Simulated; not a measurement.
# From LDA to G0W0: GeH (chair-type functionalised monolayer), part 2 of 2

Wanted: the fundamental gap of GeH (chair-type functionalised monolayer) with a many-body correction, and what it costs.

LDA, then G0W0 on it, plane waves, PAW. Known limits of the many-body steps: not at the basis limit; coarse mesh for a sheet; no spin-orbit coupling.

So far. Step 3 (Bands along the symmetry lines): The gap is direct, at Γ.

### Step 4. G0W0 on the 6×6×1 mesh

Now the one-shot GW correction: screening in the RPA, then the self-energy of the levels asked for. This step takes PAW set soft_1 files.

This step: G0W0 on LDA, plane waves, PAW; PAW set soft_1.

The input, input.yaml:

```yaml
crystal:
  lattice:
    - [3.9656224036, 0.0, 0.0]
    - [-1.9828112018, 3.4343297434, 0.0]
    - [0.0, 0.0, 30.8]
  atoms:
    - { symbol: Ge, position: [0.3333333333, 0.6666666667, 0.5118603261] }
    - { symbol: Ge, position: [0.6666666667, 0.3333333333, 0.4881396739] }
    - { symbol: H, position: [0.3333333333, 0.6666666667, 0.5618823602] }
    - { symbol: H, position: [0.6666666667, 0.3333333333, 0.4381176398] }
  periodic: [true, true, false]
kpoints:
  mp_grid: { grid: [6, 6, 1] }
hamiltonian:
  xc: lda
  pseudopotentials: { kind: paw, paw: { folder: soft_1 }, xc_functional: pbe }
scf:
  occupations: { method: fixed }
  convergence: { dr2_threshold: 1.0e-10 }
gw:
  n_empty_bands: 1098
  ecut_chi: 110.0
  qp_bands: [v2, c2]
  qp_kpoints: band_edges
  screening: { model: contour_deformation }
```

Command:

```
dft run input.yaml --threads 2 --pin off --max-ram 73728MiB --backend cuda --events-out ev --progress --plain --runs-dir out --devices 1 --max-vram 13GiB
```

Numbers of over 12 decimals in the logs are rounded to 6 here.

Output:

```text
GPUs: using 1 of 1 available (devices: 1).
[...]
GPU FFT provider: cuFFT
GPU libraries: cuBLAS 13.8.2, cuFFT 12.4.0, cuSOLVER 12.3.4
Crystal: 4 atoms, lattice volume = 419.473 Å³
Basis set: ecut = 420 eV, 8275 PW (Γ)
Bands: 19, of which v1, the nominal top of the filled ones, is band 15 counted from 1 (14 counted from 0)
Symmetry: 12 space group operations
[...]
k-points: 7 of 36
[...]
GPU buffer pool allocated for 157464 grid points (all kernels)
[...]
SCF iter   1: F=—  HF=-8462.674155 eV  |F-HF|=—  |Δ(HF+E_count)|=         —  Δρ=2.08e-2  dr2=1.71e0  ethr=3.10e-3  ⟨swp⟩=6.7  Hψ=632  notcnv=0  defer=9
[...]
SCF iter   9: F=-8462.045873 eV  HF=-8462.045873 eV  |F-HF|=2.36e-11  |Δ(HF+E_count)|=   1.04e-9  Δρ=7.83e-8  dr2=3.51e-11  ethr=1.00e-12  ⟨swp⟩=12.9  Hψ=762  notcnv=0
SCF 1 converged in 9 iterations: F = -8462.045873 eV  dr2 = 3.51e-11
[...]
NSCF: frozen V_eff on 7 k-points
the band table was solved once the SCF had ended and its energy, with any forces and stress, was formed, with the checks that follow a solve (950 applications of the Hamiltonian). They found nothing against the state; the energy, forces and stress were not computed again (output.eigenvalues in the input reference)
[...]
G₀W₀ screening: q 1/7
[... further progress lines ...]
SCF converged after 9 iterations
Free energy (F): -8462.045873 eV
[...]
Internal energy: -8462.045873 eV  (E = F + TS)
E sigma→0 (E₀):  -8462.045873 eV
Fermi energy:    -4.967574 eV
[...]
--- Band table (eV; the first three rows and the last of 7) ---
  k-point 0: bands = [... 11 lower, -11.3064, -7.4315, -4.9676, -4.9676, -3.7222, -1.2116, -0.7592, -0.7592]
  k-point 1: bands = [... 11 lower, -11.3243, -7.4560, -7.0755, -5.5282, -2.4608, -0.9455 (-0.9455°), -0.7859, 0.1195]
  k-point 2: bands = [... 11 lower, -11.8933, -8.5834, -7.5758, -6.2953, -2.9227, -0.8567, -0.3583, 0.6575]
  k-point 6: bands = [... 11 lower, -13.5661, -8.4889, -8.0654, -8.0654, -0.8848, -0.4355, -0.4355, 2.0943]
  ° read free of the cell's end (the report's vacuum.weakly_bound_levels)
--- G₀W₀: contour deformation, 7 samples at zero and on the imaginary axis and 2 off it, 36 q-points, 1098 empty bands' worth ---
  eigenvalues of the whole cell's RPA ε∞ on this k-mesh (on a slab, of 1 + 4πα/V) = 1.1176, 4.1730, 4.1730; static W/v taken at q = 0 is 0.478817
  gw.qp_kpoints: band_edges: 5 of 7 stored k-points solved, in 1 pass; an edge of the gap read off the rows below is read off those points alone
    valence top: of the k-points left out ik 5 came nearest to being solved in a further pass, in band 14 (counted from 1, as in the quasiparticle table): it holds the edge there only if its correction is more favourable than any solved in that band by at least 2.884 eV; those differ by 0.514 eV
    conduction bottom: of the k-points left out ik 5 came nearest to being solved in a further pass, in band 16 (counted from 1, as in the quasiparticle table): it holds the edge there only if its correction is more favourable than any solved in that band by at least 2.173 eV; those differ by 0.145 eV
  `?` marks the rows in doubt; gw_qp.tsv's column doubts and the gw_qp event give each row's grounds
    ik  band        ε_KS         Σx   Σc(E_QP)       V_xc       Z   E_QP_lin       E_QP  E_QP is
     0    14     -4.9676   -15.6478     0.6476   -14.5353  0.7037    -5.4500    -5.4324  root
     0    15     -4.9676   -15.6478     0.6476   -14.5353  0.7037    -5.4500    -5.4324  root
     0    16     -3.7222   -10.4687    -3.4709   -14.6202  0.7138    -2.9962    -3.0416  root
     0    17     -1.2116    -3.3108    -2.6947    -6.4319  0.7564    -0.7716    -0.7852  root
     1    14     -7.0755   -15.4054     1.3203   -13.5817  0.6805    -7.6021    -7.5789  root
     1    15     -5.5282   -15.4049     0.8235   -14.0945  0.6990    -6.0345    -6.0151  root
     1    16     -2.4608    -8.7600    -3.6810   -13.0398  0.7093    -1.8295    -1.8621  root
     1    17     -0.9455    -3.7765    -2.9141    -7.1807  0.7498    -0.4360    -0.4554  root
     2    14     -7.5758   -16.1797     2.4890   -12.7123  0.6783    -8.6820    -8.5542  root ?
     2    15     -6.2953   -15.3476     1.1598   -13.6597  0.6918    -6.8477    -6.8234  root
     2    16     -2.9227    -7.8394    -3.5738   -11.9633  0.7138    -2.3463    -2.3726  root
     2    17     -0.8567    -4.6471    -3.5714    -8.7639  0.7243    -0.2849    -0.3112  root
     3    14     -7.7693   -16.0731     2.4923   -12.6263  0.6760    -8.8425    -8.7239  root ?
     3    15     -6.5927   -15.3537     1.2943   -13.5161  0.6887    -7.1621    -7.1360  root
     3    16     -3.0396    -8.1250    -3.5800   -12.2466  0.7120    -2.4728    -2.4980  root
     3    17     -1.3654    -4.6325    -3.5210    -8.6741  0.7223    -0.8231    -0.8449  root
     4    14     -7.5817   -16.1074     2.4722   -12.6644  0.6778    -8.6768    -8.5525  root ?
     4    15     -6.6736   -14.9029     1.2486   -13.1053  0.6871    -7.2499    -7.2225  root
     4    16     -1.2436    -5.5311    -3.4819    -9.5489  0.7241    -0.6823    -0.7076  root
     4    17     -1.0681    -8.5797    -4.1981   -13.4188  0.6915    -0.3855    -0.4272  root
```

Elapsed: 38 s, on 1 × NVIDIA H100 80GB HBM3 (shared by 6 runs) with 2 threads of AMD EPYC 7R13 (Zen 3), shared host; peak memory 3.7 GiB; 54 s of CPU time.

This step gave:

```yaml
bands_summed: 1113
plane_waves_in_the_screening_matrix: 1115
q_points_in_the_mesh: 36
g0w0_gap_on_the_mesh: 2.391 eV
k_of_the_valence_top: 0, 0, 0
k_of_the_conduction_bottom: 0, 0, 0
starting_gap_on_the_mesh: 1.245 eV
z_at_the_valence_top: 0.7037
z_at_the_conduction_bottom: 0.7138
least_direct_g0w0_gap_on_the_computed_points: 2.391 eV
```

The gap on the mesh goes from 1.25 eV to 2.39 eV, a correction of +1.15 eV. Between the two edge states, bare exchange in place of the xc potential would open the gap by 5.26 eV, and correlation takes back 4.12 eV.

Limits: finite bands, cutoff and mesh; coarse mesh for a sheet; no spin-orbit coupling. v1 is the top filled band, c1 the lowest empty one. The levels before and after the correction (eV, zero at the valence-band top of each column):

|  | conduction bottom | valence top |
| --- | --- | --- |
| Kohn-Sham | 1.25 | 0.00 |
| G0W0 | 2.39 | 0.00 |

|  | level | occupation | energy (eV) |
| --- | --- | --- | --- |
| Kohn-Sham | Γ v2-v1 | 2 | 0.000 |
| Kohn-Sham | Γ c1 | 0 | 1.245 |
| Kohn-Sham | Γ c2 | 0 | 3.756 |
| G0W0 | Γ v2-v1 | 2 | 0.000 |
| G0W0 | Γ c1 | 0 | 2.391 |
| G0W0 | Γ c2 | 0 | 4.647 |

How the two edges are built up, in eV (the quasiparticle level is the starting level plus Σx plus Σc less Vxc):

| run | edge | start | Σx | Σc | Vxc | Z | QP |
| --- | --- | --- | --- | --- | --- | --- | --- |
| G0W0 | valence top | -4.97 | -15.65 | 0.65 | -14.54 | 0.70 | -5.43 |
| G0W0 | conduction bottom | -3.72 | -10.47 | -3.47 | -14.62 | 0.71 | -3.04 |

### Step 5. Spin-orbit coupling

The many-body steps leave out spin-orbit coupling, so its effect is taken from a two-component run, with twice the bands.

This step: DFT, LDA with spin-orbit coupling, plane waves, PAW; PAW set soft_1.

The input, input.yaml:

```yaml
crystal:
  lattice:
    - [3.9656224036, 0.0, 0.0]
    - [-1.9828112018, 3.4343297434, 0.0]
    - [0.0, 0.0, 30.8]
  atoms:
    - { symbol: Ge, position: [0.3333333333, 0.6666666667, 0.5118603261] }
    - { symbol: Ge, position: [0.6666666667, 0.3333333333, 0.4881396739] }
    - { symbol: H, position: [0.3333333333, 0.6666666667, 0.5618823602] }
    - { symbol: H, position: [0.6666666667, 0.3333333333, 0.4381176398] }
  periodic: [true, true, false]
kpoints:
  mp_grid: { grid: [6, 6, 1] }
  band_path:
    path:
      - [0, 0, 0]
      - [0.5, 0, 0]
      - [0.3333333333333, 0.3333333333333, 0]
      - [0, 0, 0]
    npoints: 10
hamiltonian:
  xc: lda
  pseudopotentials: { kind: paw_fr, paw: { folder: soft_1 }, xc_functional: pbe }
scf:
  occupations: { method: fermi_dirac, width: 0.02 }
  n_extra_bands: 10
magnetization:
  noncollinear: true
  spin_orbit: true
output:
  eigenvalues: true
  forces: true
  stress: true
```

Output:

```text
[...]
GPUs: using 1 of 1 available (devices: 1).
[...]
non-collinear run that drives no moment, with spin-orbit: no starting moment large enough to seed its density (crystal.atoms[].spin), no starting occupations that ask for one, no magnetisation constraint and no magnetic field, so the semilocal B_xc is pinned to zero
[...]
GPU FFT provider: cuFFT
GPU libraries: cuBLAS 13.8.2, cuFFT 12.4.0, cuSOLVER 12.3.4
Crystal: 4 atoms, lattice volume = 419.473 Å³
Basis set: ecut = 420 eV, 8275 PW (Γ)
Bands: 40, of which v1, the nominal top of the filled ones, is band 30 counted from 1 (29 counted from 0)
Symmetry: 12 space group operations + 12 with time reversal
[...]
k-points: 7 of 36
Projection manifold: j_resolved (fully-relativistic pseudo-atomic orbitals)
[...]
GPU buffer pool allocated for 157464 grid points (all kernels)
[...]
SCF iter   1: F=—  HF=-8462.854962 eV  |F-HF|=—  |Δ(HF+E_count)|=         —  Δρ=2.08e-2  dr2=1.71e0  dr2_m=0.00e0 (ungated)  ethr=3.10e-3  |M|=0.00e0 ∫|m|=0.00e0 μB  |m|>n=0.0e0 m-floor=0.0e0 τ_xc=0.0e0  β_m=0.30  ⟨swp⟩=12.3  Hψ=944  notcnv=0  defer=2
[...]
SCF iter   7: F=-8462.228095 eV  HF=-8462.228095 eV  |F-HF|=3.29e-8  |Δ(HF+E_count)|=   2.08e-7  Δρ=2.67e-6  dr2=2.81e-8  dr2_m=0.00e0 (ungated)  ethr=3.33e-10  |M|=0.00e0 ∫|m|=0.00e0 μB  |m|>n=0.0e0 m-floor=0.0e0 τ_xc=0.0e0  ⟨swp⟩=22.7  Hψ=1085  notcnv=0
SCF 1 converged in 7 iterations: F = -8462.228095 eV  dr2 = 2.81e-8
[...]
SCF converged after 7 iterations
Magnetization: |M| = 0.0000 μB,  M = (+0.0000, +0.0000, +0.0000) μB
Absolute magnetization: 0.0000 μB (∫|m|)
  site 0: m = (+0.0000, +0.0000, +0.0000) μB, |m| = 0.0000 μB  (R = 0.64 Å)
  site 1: m = (+0.0000, +0.0000, +0.0000) μB, |m| = 0.0000 μB  (R = 0.64 Å)
  site 2: m = (+0.0000, +0.0000, +0.0000) μB, |m| = 0.0000 μB  (R = 0.64 Å)
  site 3: m = (+0.0000, +0.0000, +0.0000) μB, |m| = 0.0000 μB  (R = 0.64 Å)
Free energy (F): -8462.228095 eV
[...]
Internal energy: -8462.228095 eV  (E = F + TS)
E sigma→0 (E₀):  -8462.228095 eV
Fermi energy:    -4.293803 eV
[...]
--- Forces (eV/Å), atoms counted from 1 ---
  atom   1  Ge    -0.00000000     0.00000000     0.00025777
  atom   2  Ge     0.00000000    -0.00000000    -0.00025777
  atom   3  H      0.00000000    -0.00000000    -0.00243710
  atom   4  H     -0.00000000     0.00000000     0.00243710
  max |Σ_I F_I| component: 1.81e-19 eV/Å
--- 2D stress c σ (N/m, compression-positive) ---
        0.003876       0.000000       0.000000
        0.000000       0.003876       0.000000
        0.000000       0.000000       0.000000
  P = ½ c Tr σ = 0.0039 N/m
--- Band table (eV; the first three rows and the last of 7) ---
  k-point 0: bands = [... 26 lower, -5.0692, -5.0692, -4.8664, -4.8664, -3.7212, -3.7212, -1.2170 (-1.2170°), -1.2170 (-1.2170°), ... 6 higher]
  k-point 1: bands = [... 26 lower, -7.0746, -7.0746, -5.5270, -5.5270, -2.4616, -2.4616, -0.9465 (-0.9465°), -0.9465 (-0.9465°), ... 6 higher]
  k-point 2: bands = [... 26 lower, -7.5789, -7.5789, -6.2941, -6.2941, -2.9221, -2.9221, -0.8563, -0.8563, ... 6 higher]
  k-point 6: bands = [... 26 lower, -8.0783, -8.0783, -8.0481, -8.0481, -0.8845, -0.8845, -0.4449, -0.4449, ... 6 higher]
  ° read free of the cell's end (the report's vacuum.weakly_bound_levels)
```

It took 7.5 s on 1 × NVIDIA H100 80GB HBM3 (shared by 6 runs) with 2 threads; peak memory 1.3 GiB.

This step gave:

| Item | Value |
| --- | --- |
| filled bands | 30 |
| gap | 1.145 eV |
| valence top at | Γ |
| conduction bottom at | Γ |
| least direct gap | 1.145 eV |
| cell height | 30.80 Å |
| thickness between outer atoms | 3.812 Å |
| ionisation potential (top face) | 4.866 eV |
| electron affinity (top face) | 3.721 eV |

The gap stands −0.10 eV against LDA.

With spin-orbit coupling the LDA gap goes from 1.245 eV to 1.145 eV, a change of −0.100 eV, read at the same corners and edge points and on the mesh. Added to the G0W0 gap, 2.391 eV, it gives 2.291 eV.

### Step 6. Summary of results

| Property | Result |
| --- | --- |
| LDA gap | 1.25 eV, direct |
| G0W0 gap on the mesh | 2.39 eV, from k = Γ to k = Γ |
| with the spin-orbit change | 2.29 eV |
| GW settings | 6×6×1 mesh, 1098 empty bands, screening to 110 eV, PAW set soft_1 files |
| known limits | not at the basis limit; coarse mesh for a sheet |

What this shows: G0W0 changes the gap by +1.15 eV, from 1.25 eV to 2.39 eV on the mesh: the valence edge shifts by −0.46 eV and the conduction edge by +0.68 eV on the run's own scale; in a sheet such absolute shifts are far from their band limit. Z is 0.70 and 0.71 at the edges, as usual for well-defined quasiparticles. The GW step took 38 s, about 5.6 times the 6.8 s of the LDA step. Bands and cutoff are finite, so the gap is not at the basis limit. The miss can reach some tenths of an eV and take either sign; the mesh is an error of its own. The mesh in the plane is coarse for a sheet; gap and any exciton binding can still move on denser ones.

[Paths, hosts, dates, memory and timing lines, banners, echoed tables and standing remarks are left out of the program output.]

[Logs are printed without paths, hosts, clocks, repeated set-up lines and the standing remarks that a program may print on its own settings, such as how far it seeks lower states.]

[Runs of the session that timed out or met a known fault of the program may be left out.]

[Cells called generated may have been cut or substituted from an entry of the Crystallography Open Database or the Materials Project.]

[Hosts, paths, dates, database ids (printed as entryN), source tags and the programs' standing remarks are cut or masked in the printed files.]
